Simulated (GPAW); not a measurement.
# Ballistic transport through a Pd chain with one Pt atom in line, cheap and dear, part 2 of 2

Aim: T(E), conductance and thermopower of a Pd chain with one Pt atom in line, and what cheaper settings cost in accuracy.

GPAW 26.7.0; GPAW LCAO, PAW setups; Landauer transmission from Green's functions with principal layers (ASE), zero bias.

So far, transmission at the Fermi level (one spin): step 2 (GPAW, dzp, PBE, GPAW) 3.38; step 3 (basis szp(dzp), PBE, GPAW) 2.80; step 4 (basis sz(dzp), PBE, GPAW) 2.95; step 5 (LDA) 3.44.

## Step 8: Grid spacing 0.16: h = 0.16

The real-space grid carries density and potential; a coarse one breaks translation symmetry along the lead and scatters electrons that should pass.

This step: GPAW LCAO, PAW setups; Landauer transmission from Green's functions with principal layers (ASE), zero bias (GPAW 26.7.0).

run.py reads:

```python
import json
import numpy as np
from ase import Atoms
from ase.transport.calculators import TransportCalculator
from gpaw import GPAW, FermiDirac
from gpaw.lcao.tools import get_lcao_hamiltonian
from scipy.linalg import eigh

# The junction with lead layers at both ends, along the third cell vector
device = Atoms(
    ['Pd', 'Pd', 'Pd', 'Pd', 'Pd', 'Pd', 'Pd', 'Pt', 'Pd', 'Pd', 'Pd', 'Pd', 'Pd', 'Pd', 'Pd'],
    positions=[
        [4.50000, 4.50000, 1.25000],
        [4.50000, 4.50000, 3.75000],
        [4.50000, 4.50000, 6.25000],
        [4.50000, 4.50000, 8.75000],
        [4.50000, 4.50000, 11.25000],
        [4.50000, 4.50000, 13.75000],
        [4.50000, 4.50000, 16.25000],
        [4.50000, 4.50000, 18.69280],
        [4.50000, 4.50000, 21.13560],
        [4.50000, 4.50000, 23.63560],
        [4.50000, 4.50000, 26.13560],
        [4.50000, 4.50000, 28.63560],
        [4.50000, 4.50000, 31.13560],
        [4.50000, 4.50000, 33.63560],
        [4.50000, 4.50000, 36.13560]],
    cell=[[9.0, 0.0, 0.0], [0.0, 9.0, 0.0], [0.0, 0.0, 37.3856]],
    pbc=True)

# One principal layer of the lead: the first 5 atoms of the device
lead = Atoms(
    ['Pd', 'Pd', 'Pd', 'Pd', 'Pd'],
    positions=[
        [4.50000, 4.50000, 1.25000],
        [4.50000, 4.50000, 3.75000],
        [4.50000, 4.50000, 6.25000],
        [4.50000, 4.50000, 8.75000],
        [4.50000, 4.50000, 11.25000]],
    cell=[[9.0, 0.0, 0.0], [0.0, 9.0, 0.0], [0.0, 0.0, 12.5]],
    pbc=True)

settings = dict(mode='lcao', basis='dzp', xc='PBE', h=0.16,
                occupations=FermiDirac(0.1), maxiter=250,
                mixer=dict(beta=0.1, nmaxold=8, weight=100.0),
                convergence=dict(density=0.0001))
energies = np.arange(-3, 3 + 1e-9, 0.075)
eta = 0.0001
n1, n2 = 1, 1
# k and -k transmit alike, so half of the mesh across the current serves
mesh = [(i, j) for i in range(n1) for j in range(n2) if (i, j) <= (-i % n1, -j % n2)]
weights = np.array([1 if (i, j) == (-i % n1, -j % n2) else 2 for i, j in mesh]) / (n1 * n2)

# [... helper functions left out ...]
fermi_lead = ground_state(lead, (1, 1, 9), 'lead.txt')
fermi_device = ground_state(device, (1, 1, 2), 'device.txt')
# [... loop over the mesh left out, but for ...]
        # Shift the lead onto the potential of the device's first layer
        shift = ((H[:, 0, 0] - H0[:, 0, 0]) / S0[0, 0]).real.mean()
# [...]
kT = 8.617333e-5 * 300
bias = [0.1, 0.2, 0.5, 1.0, 1.5, 2.0]
# [... integrals and printing left out ...]
```

On the command line:

```console
> OMP_NUM_THREADS=1 OPENBLAS_NUM_THREADS=1 python run.py
```

The log of the run:

```text
basis functions: device 405, principal layer 135
Fermi level: lead -4.0192 eV, device -4.0470 eV; lead shifted by -0.0012 eV
largest coupling past the next layer 1.07e-04 eV, largest misfit of the first layer 0.095 eV
  E-E_F (eV)   T (one spin)  [channel counts left out]
    -3.000    9.9648e-01
    -2.925    9.9533e-01
    -2.850    9.9421e-01
    -2.775    9.9313e-01
    -2.700    9.9211e-01
    -2.625    1.5548e+00
    -2.550    2.9078e+00
    -2.475    2.9553e+00
    -2.400    2.8497e+00
    -2.325    2.7633e+00
    -2.250    2.7195e+00
    -2.175    2.7099e+00
    -2.100    2.7205e+00
    -2.025    2.7392e+00
    -1.950    2.7577e+00
    -1.875    2.7712e+00
[...]
2.475    9.7148e-01
     2.550    9.7433e-01
     2.625    9.7698e-01
     2.700    9.7942e-01
     2.775    9.8167e-01
     2.850    9.8373e-01
     2.925    9.8563e-01
     3.000    9.8736e-01
conductance at 300 K: 3.2654 G0 a cell; thermopower 9.606 uV/K
current from the zero-bias T(E) at 0.1 V: 24.99 uA
current from the zero-bias T(E) at 0.2 V: 47.955 uA
current from the zero-bias T(E) at 0.5 V: 100.25 uA
current from the zero-bias T(E) at 1.0 V: 170.37 uA
current from the zero-bias T(E) at 1.5 V: 233.29 uA
current from the zero-bias T(E) at 2.0 V: 300.03 uA
```

The job ended after 8.5 min (1 thread of Intel Xeon Platinum 8488C (Sapphire Rapids), shared host; peak memory 3 GiB).

This step gave:

- conductance: 3.265 G₀
- largest coupling past the next principal layer: 1.07e-4 eV
- largest misfit of the first principal layer: 0.09464 eV
- shift that aligns the lead: -0.001189 eV
- transmission at the Fermi level (one spin): 3.373

One spin. Table of transmission, zone mean by energy, zero at the Fermi level:

energy (eV), transmission, zone mean and a bar from the least value:
```
    -3.00       1.00 ###
    -2.85       0.99 ###
    -2.70       0.99 ##
    -2.55       2.91 ########################
    -2.48       2.96 #########################
    -2.33       2.76 #######################
    -2.17       2.71 ######################
    -2.02       2.74 ######################
    -1.88       2.77 #######################
    -1.73       2.77 #######################
    -1.57       2.74 ######################
    -1.35       2.64 #####################
    -1.20       2.55 ####################
    -1.05       2.48 ###################
    -0.90       2.73 ######################
    -0.75       2.49 ####################
    -0.60       2.41 ###################
    -0.38       2.85 ########################
    -0.23       3.24 ############################
    -0.07       3.40 ##############################
     0.00       3.37 ##############################
     0.07       3.08 ##########################
     0.23       0.80 
     0.38       0.77 
     0.60       0.79 
     0.75       0.82 
     0.90       0.84 #
     1.05       0.86 #
     1.20       0.88 #
     1.35       0.90 #
     1.57       0.92 ##
     1.73       0.93 ##
     1.88       0.94 ##
     2.02       0.95 ##
     2.17       0.96 ##
     2.33       0.97 ##
     2.55       0.97 ##
     2.70       0.98 ##
     2.85       0.98 ##
     3.00       0.99 ##
```

Not self-consistent under bias; the bias window is split evenly. Current through one cell, from the zero-bias transmission against bias:

```tsv
bias (V)	current through one cell, from the zero-bias transmission (μA)
0.100	25.0
0.200	48.0
0.500	100
1.000	170
1.500	233
2.000	300
```

Transmission of the three most open eigenchannels against energy, zero at the Fermi level:

```tsv
energy (eV)	channel 1	channel 2	channel 3
-3.0000	0.996	1.8e-6	1.3e-12
-2.7750	0.993	1.8e-6	1.3e-12
-2.4750	0.989	0.983	0.983
-2.2500	0.985	0.867	0.867
-2.0250	0.977	0.881	0.881
-1.7250	0.958	0.908	0.908
-1.5000	0.934	0.889	0.889
-1.2750	0.902	0.845	0.845
-0.9750	0.872	0.794	0.794
-0.7500	0.789	0.789	0.774
-0.5250	0.821	0.821	0.773
-0.2250	0.882	0.882	0.834
0.0000	0.906	0.860	0.860
0.2250	0.796	2.4e-6	1.1e-10
0.5250	0.785	2.4e-6	1.3e-12
0.7500	0.818	2.5e-6	1.3e-12
0.9750	0.852	2.6e-6	1.2e-12
1.2750	0.889	2.7e-6	1.2e-12
1.5000	0.911	2.8e-6	1.2e-12
1.7250	0.929	2.8e-6	1.2e-12
2.0250	0.949	2.9e-6	1.2e-12
2.2500	0.962	3.0e-6	1.2e-12
2.4750	0.971	3.1e-6	1.2e-12
2.7750	0.982	3.3e-6	1.2e-12
3.0000	0.987	3.4e-6	1.1e-12
```

The conductance, 3.27 G₀, lies 0.3 % below that of the dzp run.

## Step 9: Grid spacing 0.22, density threshold 1e-06, SCF mesh 1×1×1

The real-space grid carries density and potential; a coarse one breaks translation symmetry along the lead and scatters electrons that should pass. The Hamiltonian is taken from the last density. The density threshold is one of the tests that end the cycle; the energy must settle too, so a loose value may not be the test that decides. The SCF mesh sets the Fermi level of the repeated cell.

Edit run.py of step 8 so:

```diff
@@ -42,6 +42,6 @@
 
-settings = dict(mode='lcao', basis='dzp', xc='PBE', h=0.16,
+settings = dict(mode='lcao', basis='dzp', xc='PBE', h=0.22,
                 occupations=FermiDirac(0.1), maxiter=250,
                 mixer=dict(beta=0.1, nmaxold=8, weight=100.0),
-                convergence=dict(density=0.0001))
+                convergence=dict(density=1e-06))
 energies = np.arange(-3, 3 + 1e-9, 0.075)
@@ -55,3 +55,3 @@
 fermi_lead = ground_state(lead, (1, 1, 9), 'lead.txt')
-fermi_device = ground_state(device, (1, 1, 2), 'device.txt')
+fermi_device = ground_state(device, (1, 1, 1), 'device.txt')
 # [... loop over the mesh left out, but for ...]
```

The log of the run:

```text
basis functions: device 405, principal layer 135
Fermi level: lead -4.0208 eV, device -4.0351 eV; lead shifted by -0.0085 eV
largest coupling past the next layer 1.07e-04 eV, largest misfit of the first layer 0.111 eV
  E-E_F (eV)   T (one spin)  [channel counts left out]
    -3.000    9.9663e-01
    -2.925    9.9567e-01
    -2.850    9.9464e-01
    -2.775    9.9351e-01
    -2.700    9.9228e-01
    -2.625    1.4169e+00
    -2.550    2.9322e+00
    -2.475    2.9580e+00
    -2.400    2.8620e+00
    -2.325    2.7589e+00
    -2.250    2.7114e+00
    -2.175    2.7107e+00
    -2.100    2.7279e+00
    -2.025    2.7451e+00
    -1.950    2.7579e+00
    -1.875    2.7676e+00
[...]
2.475    9.7193e-01
     2.550    9.7476e-01
     2.625    9.7737e-01
     2.700    9.7977e-01
     2.775    9.8198e-01
     2.850    9.8401e-01
     2.925    9.8587e-01
     3.000    9.8757e-01
conductance at 300 K: 3.3061 G0 a cell; thermopower 8.242 uV/K
current from the zero-bias T(E) at 0.1 V: 25.295 uA
current from the zero-bias T(E) at 0.2 V: 48.476 uA
current from the zero-bias T(E) at 0.5 V: 100.8 uA
current from the zero-bias T(E) at 1.0 V: 171.3 uA
current from the zero-bias T(E) at 1.5 V: 234.1 uA
current from the zero-bias T(E) at 2.0 V: 297.78 uA
```

It took 3.5 min on 1 thread; peak memory 1.2 GiB.

The run finished with changed settings (h = 0.22, conv = 1e-06 and scf_mesh = [1, 1, 1]); it serves as a test.

Side by side:

```tsv
quantity	this run	sound run	difference
conductance (G₀)	3.3061	3.2737	0.0324
largest coupling past the next principal layer (eV)	1.071e-4	1.071e-4	-8.6e-9
largest misfit of the first principal layer (eV)	0.11132	0.095131	0.0162
shift that aligns the lead (eV)	-0.0085312	-9.783e-4	-0.00755
transmission at the Fermi level (one spin)	3.4128	3.3803	0.0325
```

## Step 10: Outcome

```json
{
 "conductance": "3.27 G₀",
 "transmission at the Fermi level, mean of the spins": "3.38"
}
```

In the dzp basis the junction conducts 3.27 G₀ at 300 K, with T = 3.38 a spin at the Fermi level; no smaller basis tried comes within 10 % of that conductance. At the Fermi level the three most open eigenchannels pass 0.91, 0.86 and 0.86. Measured against the first run (dzp), the nearest curve is that of dzp-LDA (r.m.s. 0.076) and the farthest that of sz (0.43). Over the compared runs wall time goes from 196 s (sz) to 293 s (dzp), on a shared host. The geometry was built from estimated bond lengths and not relaxed, so the numbers describe this model structure. The run had no spin polarisation, so a magnetic state, which chains and small molecules with open shells often have, wasn't tested. Spin-orbit coupling is left out, which matters for the heavy atoms here. An evenly spaced straight chain is an idealisation: free chains tend to dimerise, zigzag or, where a band edge lies near the Fermi level, turn magnetic. The currents use the zero-bias T(E) throughout, which holds only while the bias is small against the distance to the nearest feature. Within about eight thermal energies of the Fermi level ln T(E) bends sharply from one computed energy to the next, or the lead's channel count changes, so the thermal averages, above all the thermopower, rest on an interpolation that may be rough.

[Logs are printed without paths, hosts, clocks, repeated set-up lines and the standing remarks that a program may print on its own settings, such as how far it seeks lower states.]

[Hosts, paths, dates, database ids (printed as entryN), source tags and the programs' standing remarks are cut or masked in the printed files.]
